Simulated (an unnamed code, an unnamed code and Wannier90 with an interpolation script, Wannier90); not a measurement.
## G0W0 band structure of BP (F-43m)

G0W0 gives levels on a mesh alone; what do the bands of BP (F-43m) look like between the points?

Program: the unnamed code. Level of theory: LDA, Wannier functions and G0W0, plane waves, PAW. Results are calculated unless marked as measured.

## 1. The structure

The structure is cubic, space group F-43m (No. 216). The conventional cell has a = 4.538 Å, b = 4.538 Å, c = 4.538 Å, α = 90.00°, β = 90.00°, γ = 90.00°. Nearest to B lie 4 P at 1.97 Å. Nearest to P lie 4 B at 1.97 Å. Farther neighbours are not listed.

The cell and positions come from the Crystallography Open Database and are kept as given unless a step says otherwise. The default PAW set here is soft_2. Its files were made with PBE.

## 2. LDA bands

Levels along a band path, at the cheap level, show where the edges lie and whether the meshes to come will hold them.

This step: DFT, LDA, plane waves, PAW.

input.yaml

```yaml
crystal:
  lattice:
    - [0.0, 2.269, 2.269]
    - [2.269, 0.0, 2.269]
    - [2.269, 2.269, 0.0]
  atoms:
    - { symbol: B, position: [0.0, 0.0, 0.0] }
    - { symbol: P, position: [0.75, 0.75, 0.75] }
kpoints:
  mp_grid: { grid: [8, 8, 8] }
  band_path:
    path:
      - [[0.0, 0.0, 0.0], [-0.5, -0.5, 0.0], [-0.375, -0.375, 0.25]]
      - [[-0.375, 0.0, 0.375], [0.0, 0.0, 0.0], [0.0, 0.0, 0.5], [-0.5, -0.25, 0.25], [-0.5, -0.5, 0.0]]
    npoints: 10
hamiltonian:
  xc: lda
scf:
  occupations: { method: fermi_dirac, width: 0.02 }
  n_extra_bands: 30
output:
  eigenvalues: true
  fatbands: true
  write_density: true
  write_potential: true
  elf: true
  volumetric_format: npy
```

The run is started by

```sh
$ dft run input.yaml --threads 12 --pin off --max-ram 22118MiB --backend cpu --events-out ev --progress --plain --runs-dir out
```

Numbers of over 12 decimals in the logs are rounded to 6 here.

Output:

```text
scf.n_extra_bands = 30 over 4 filled bands (N_el = 8.0): the run solves 34 bands
Engine: dft, aarch64-unknown-linux-gnu
Pseudopotentials: kind: paw
Pseudopotential: B, paw, valence charge 3, recommended cutoff 420 eV (normal), B.paw
Pseudopotential: P, paw, valence charge 5, recommended cutoff 420 eV (normal), P.paw
Functional definition: SPW92
  exchange = slater_x
  correlation = pw_c
Crystal: 2 atoms, lattice volume = 23.363 Å³
Basis set: ecut = 420 eV, 459 PW (Γ)
Bands: 34, of which v1, the nominal top of the filled ones, is band 4 counted from 1 (3 counted from 0)
Symmetry: 24 space group operations
Space group: F-43m (ITA 216), of the structure as read, at distance tolerance 2.9e-5 Å
k-points: 29 of 512 (time reversal used)
Non-local potential: B, projectors of the file, l = 0: 2, l = 1: 2, l = 2: 1
Non-local potential: P, projectors of the file, l = 0: 2, l = 1: 2, l = 2: 2
PAW form: soft (Blöchl's): semilocal exchange-correlation on the pseudo side does not see the compensation charge
PAW frozen core: B, regenerated for the run's functional, and the local potential with it (the file was generated under x = pbe(κ = 0.804, μ = 0.219515), c = pbe(β = 0.066725))
PAW frozen core: P, regenerated for the run's functional, and the local potential with it (the file was generated under x = pbe(κ = 0.804, μ = 0.219515), c = pbe(β = 0.066725))
PAW one-centre angular grid: B, 110 points (default); XC on 64 Gauss nodes
PAW one-centre angular grid: P, 110 points (default); XC on 64 Gauss nodes
Initial density: superposition of atomic densities (neutral atoms: chi_scale 0, normalization atom), corrected by the library's trained network
Initial wavefunctions: pseudopotential atomic-orbital guess
Functional: x = slater, c = lda
SCF iter   1: F=—  HF=-876.624916 eV  |F-HF|=—  |Δ(HF+E_count)|=         —  Δρ=5.09e-3  dr2=4.72e-3  ethr=1.77e-3  ⟨swp⟩=6.8  Hψ=5433  notcnv=0  defer=363
preconditioner: auto → none  [insulator: Δε(μ)=1.208 eV  Ē_g=37.558 eV  σ=0.020 eV  W_gap=1.00  n_scr=0 (ndim 8)  ℏωp=21.7 eV  f_vac=0.000  D(μ)=0.00/eV (n_scr^D=0)  ε∞_Penn≈1.3]
SCF iter   2: F=—  HF=-876.623754 eV  |F-HF|=—  |Δ(HF+E_count)|=   1.16e-3  Δρ=2.06e-3  dr2=6.09e-4  ethr=5.90e-5  ⟨swp⟩=1.8  Hψ=1296  notcnv=0  defer=618
SCF iter   3: F=—  HF=-876.623620 eV  |F-HF|=—  |Δ(HF+E_count)|=   1.34e-4  Δρ=2.92e-4  dr2=1.21e-5  ethr=7.61e-6  ⟨swp⟩=1.2  Hψ=288  notcnv=0  defer=639
SCF iter   4: F=—  HF=-876.623618 eV  |F-HF|=—  |Δ(HF+E_count)|=   1.40e-6  Δρ=3.05e-5  dr2=8.45e-8  ethr=1.51e-7  ⟨swp⟩=2.1  Hψ=383  notcnv=0  defer=639
iter 5 did not close the SCF: its close was put off for the readings that it lacked (scf_convergence_deferred on its scf_iter line)
SCF iter   5: F=-876.623618 eV  HF=-876.623618 eV  |F-HF|=2.01e-9  |Δ(HF+E_count)|=  5.92e-10  Δρ=7.10e-6  dr2=5.44e-9  ethr=1.06e-9  ⟨swp⟩=2.1  Hψ=376  notcnv=0  defer=639
SCF iter   6: F=-876.623618 eV  HF=-876.623618 eV  |F-HF|=6.22e-11  |Δ(HF+E_count)|=   1.67e-9  Δρ=1.33e-6  dr2=1.78e-10  ethr=6.80e-11  ⟨swp⟩=8.6  Hψ=6744  notcnv=0
SCF 1 converged in 6 iterations: F = -876.623618 eV  dr2 = 1.78e-10
[...]
NSCF: frozen V_eff on 62 k-points
SCF converged after 6 iterations
Free energy (F): -876.623618 eV
Harris-Foulkes:  -876.623618 eV  (|F-HF|=6.22e-11)
Internal energy: -876.623618 eV  (E = F + TS)
E sigma→0 (E₀):  -876.623618 eV
Fermi energy:    9.657490 eV
--- Per-component energies (eV) ---
  E_band       = 20.750184
  E_kinetic    = 122.045408
  E_local      = -70.117326  (includes V_loc(G=0)·N_el)
  E_nonlocal   = 46.883036
  E_hartree    = 16.970757
  E_xc         = -94.410251
  E_vxc        = -100.559287  (∫ρ·V_xc dr)
  E_paw        = -612.666909  (= ΣΔE_a)
  E_vpaw       = -11.443188  (= ΣTr[D̂ρ^β])
  E_aug_tail   = -0.000000  (compensation charges beyond the density's cutoff)
  E_ewald      = -285.491518
  E_core_change = 0.163186  (= ΣΔE_core)
  E_smearing   = -0.000000  (= −TS)
  E_closure    = 0.000000  (closes the sum)
  Σ components = -876.623618   (vs F -876.623618, Δ=0.00e0)
--- Band table (eV; the first three rows and the last of 29) ---
  k-point 0: bands = [-6.3395, 9.0563, 9.0563, 9.0563, 12.4322, 12.4322, 12.4322, 16.4065, ... 26 higher]
  k-point 1: bands = [-6.0590, 7.2157, 8.6305, 8.6305, 12.9498, 13.0187, 13.0187, 17.1741, ... 26 higher]
  k-point 2: bands = [-5.2357, 4.2349, 7.9454, 7.9454, 13.0227, 13.7795, 13.7795, 18.5369, ... 26 higher]
  k-point 28: bands = [-1.2334, 1.1194, 3.3675, 3.5667, 14.2877, 15.7075, 16.2062, 16.4926, ... 26 higher]
```

It took 1.2 s on 12 threads of Arm Neoverse V2, shared host; peak memory 0.35 GiB.

This step gave:

```
filled bands         : 4
gap                  : 1.187 eV
valence top at       : Γ
conduction bottom at : k = (-0.400, -0.400, 0.000)
least direct gap     : 3.376 eV
```

The gap is indirect, with the least direct gap 2.19 eV higher.

Electronic bands along the path, in eV, zero at the top of the highest nominally filled band; v1 is the highest filled band, c1 the lowest empty one:

```csv
point,v4,v3,v2,v1,c1,c2,c3,c4
Γ,-15.40,0.00,0.00,0.00,3.38,3.38,3.38,7.35
halfway,-13.92,-3.64,-2.73,-2.73,1.76,4.87,7.64,7.64
X,-10.57,-8.49,-4.10,-4.10,1.30,1.55,11.94,11.94
halfway,-10.51,-8.37,-5.06,-3.95,1.58,2.92,11.21,11.51
U,-10.56,-8.06,-6.24,-3.49,2.08,5.91,9.62,10.51
jump to K,-10.56,-8.06,-6.24,-3.49,2.08,5.91,9.62,10.51
halfway,-13.75,-4.87,-3.87,-1.08,4.51,5.04,6.07,8.20
Γ,-15.40,0.00,0.00,0.00,3.38,3.38,3.38,7.35
halfway,-14.29,-4.82,-1.11,-1.11,3.97,4.72,4.72,9.48
L,-12.07,-9.01,-1.75,-1.75,3.76,4.67,4.67,9.92
halfway,-11.42,-8.41,-4.50,-3.11,4.10,5.16,8.23,9.65
W,-10.29,-7.94,-5.69,-5.49,5.23,6.65,7.15,7.44
halfway,-10.44,-8.26,-4.93,-4.87,2.84,3.27,10.12,10.87
X,-10.57,-8.49,-4.10,-4.10,1.30,1.55,11.94,11.94
```

The electronic bands as a text plot (rows in eV, shown from -8.0 to 7.2 only):

```
    6.9 |   +                +++                     +    +
    6.2 |    ++                 +                   +    + +
    5.6 |   +             +    + +                     ++
    5.0 |      +         +      + ++        +++++++++++  +++
    4.3 |  +                   ++++++     ++         ++++   +
    3.7 | +     +       +    ++   ++++  +++++++++++++       ++
    3.1 |+++     +     +    +         ++
    2.4 |   +     ++       +                                  +
    1.8 |    +++    +++++++                                    ++
    1.2 |       +++++++                                         +
    0.5 |
   -0.1 |**                       ********
   -0.7 |  *                     *  **    **
   -1.4 |   *                  **   *    *  ****
   -2.0 |    **              **   **            *****
   -2.6 |    ***            *    ***      *        * *
   -3.3 |       *         **                        * *
   -3.9 |      * *********      **         *         * **       *
   -4.5 |       *     *        *            *         *       **
   -5.2 |              *     ** *                      * * ***
   -5.8 |        *      **  *  *             *          ****
   -6.4 |                 ** **
   -7.1 |         **        *                 *
   -7.7 |           *      *                   *        ****
         Γ           X  U|K            Γ         L        W     X
```

ELF in the ac plane of a cell with a along [110], b along [-110] and c along [001] of the cube at fractional y = 0.000, with atoms of B and P within 0.2 Å of it. It is the smooth field of the valence electrons, not physical close to the nuclei.

Ten even steps from '_' (0.02) to '@' (0.93), each cell a mean:
```
..--++==::--====....--++==::--====..
++==--..____::==++++==--..____::==++
++==..______..--==++==..______..--==
::..__________..::::..__________..::
________..________________..________
____..--==--::________..--==--::____
__..--**##**++::____..--**##**++::__
..--++==----++==::..--++==----++==::
==**##::____++##++==**##::____++##++
**%%@@**__--@@@@##**%%@@**__--@@@@##
==%%@@@@**##@@@@**==%%@@@@**##@@@@**
__==%%%%**##%%##..__==%%%%**##%%##..
```
Columns run along a (6.4 Å), rows up along c (4.5 Å), edges of the conventional cell, whose origin can differ from the input's. Atoms in or near the plane, at fractional coordinates: B at (0.50, 0.00), B at (0.00, 0.00), P at (0.75, 0.25), P at (0.25, 0.25).

Electrostatic potential energy in the ac plane of a cell with a along [110], b along [-110] and c along [001] of the cube at fractional y = 0.000, with atoms of B and P within 0.2 Å of it. With pseudopotentials it is smooth inside the atoms' cores, unlike the true potential.

Ten even steps from '0' (-60 eV) to '9' (12 eV), each cell a mean:
```
158999972158999972
689999997689999997
999999999999999999
999999999999999999
999999999999999999
999999999999999999
999877899999877899
997422689997422689
996100489996100489
887200488887200488
478645785478645785
048888861048888861
```
Columns run along a (6.4 Å; values clipped at the 3rd and 97th percentile), rows up along c (4.5 Å), edges of the conventional cell, whose origin can differ from the input's. Atoms in or near the plane, at fractional coordinates: B at (0.50, 0.00), B at (0.00, 0.00), P at (0.75, 0.25), P at (0.25, 0.25).

## 3. Overlaps and projections on 16×16×16

This step: overlaps and projections of LDA states for Wannier90, plane waves, PAW.

input.yaml, the sections that differ from step 2:

```yaml
kpoints:
  mp_grid: { grid: [8, 8, 8] }
scf:
  occupations: { method: fixed }
  n_extra_bands: 30
output:
  wannier:
    kmesh: [16, 16, 16]
    projections:
      - { species: B, l: s, shell: 2 }
      - { species: B, l: p, shell: 2 }
      - { species: P, l: p, shell: 3 }
    minimise: false
    seedname: w
    disentanglement: { window: [-0.1, 27.23], frozen_window: [-0.1, 13.24] }
# crystal, hamiltonian: as in step 2
```

Output:

```text
[...]
Crystal: 2 atoms, lattice volume = 23.363 Å³
Basis set: ecut = 420 eV, 459 PW (Γ)
Bands: 34, of which v1, the nominal top of the filled ones, is band 4 counted from 1 (3 counted from 0)
Symmetry: 24 space group operations
[...]
k-points: 29 of 512 (time reversal used)
[...]
Fermi energy:    9.056322 eV
[...]
--- Band table (eV; the first three rows and the last of 29) ---
  k-point 0: bands = [-6.3395, 9.0563, 9.0563, 9.0563, 12.4322, 12.4322, 12.4322, 16.4065, ... 26 higher]
  k-point 1: bands = [-6.0590, 7.2157, 8.6305, 8.6305, 12.9498, 13.0187, 13.0187, 17.1741, ... 26 higher]
  k-point 2: bands = [-5.2357, 4.2349, 7.9454, 7.9454, 13.0227, 13.7795, 13.7795, 18.5369, ... 26 higher]
  k-point 28: bands = [-1.2335, 1.1194, 3.3675, 3.5667, 14.2877, 15.7075, 16.2062, 16.4926, ... 26 higher]
[key lines of the parts left out:]
SCF converged after 6 iterations
Free energy (F): -876.623618 eV
```

Elapsed: 5.2 s, on 12 threads; peak memory 1.6 GiB; 22 s of CPU time.

(Continued in part 2 of 3.)

[Paths, hosts, dates, memory and timing lines, banners, echoed tables and standing remarks are left out of the program output.]

[Logs are printed without paths, hosts, clocks, repeated set-up lines and the standing remarks that a program may print on its own settings, such as how far it seeks lower states.]

[Runs of the session that timed out or met a known fault of the program may be left out.]

[Hosts, paths, dates, database ids (printed as entryN), source tags and the programs' standing remarks are cut or masked in the printed files.]
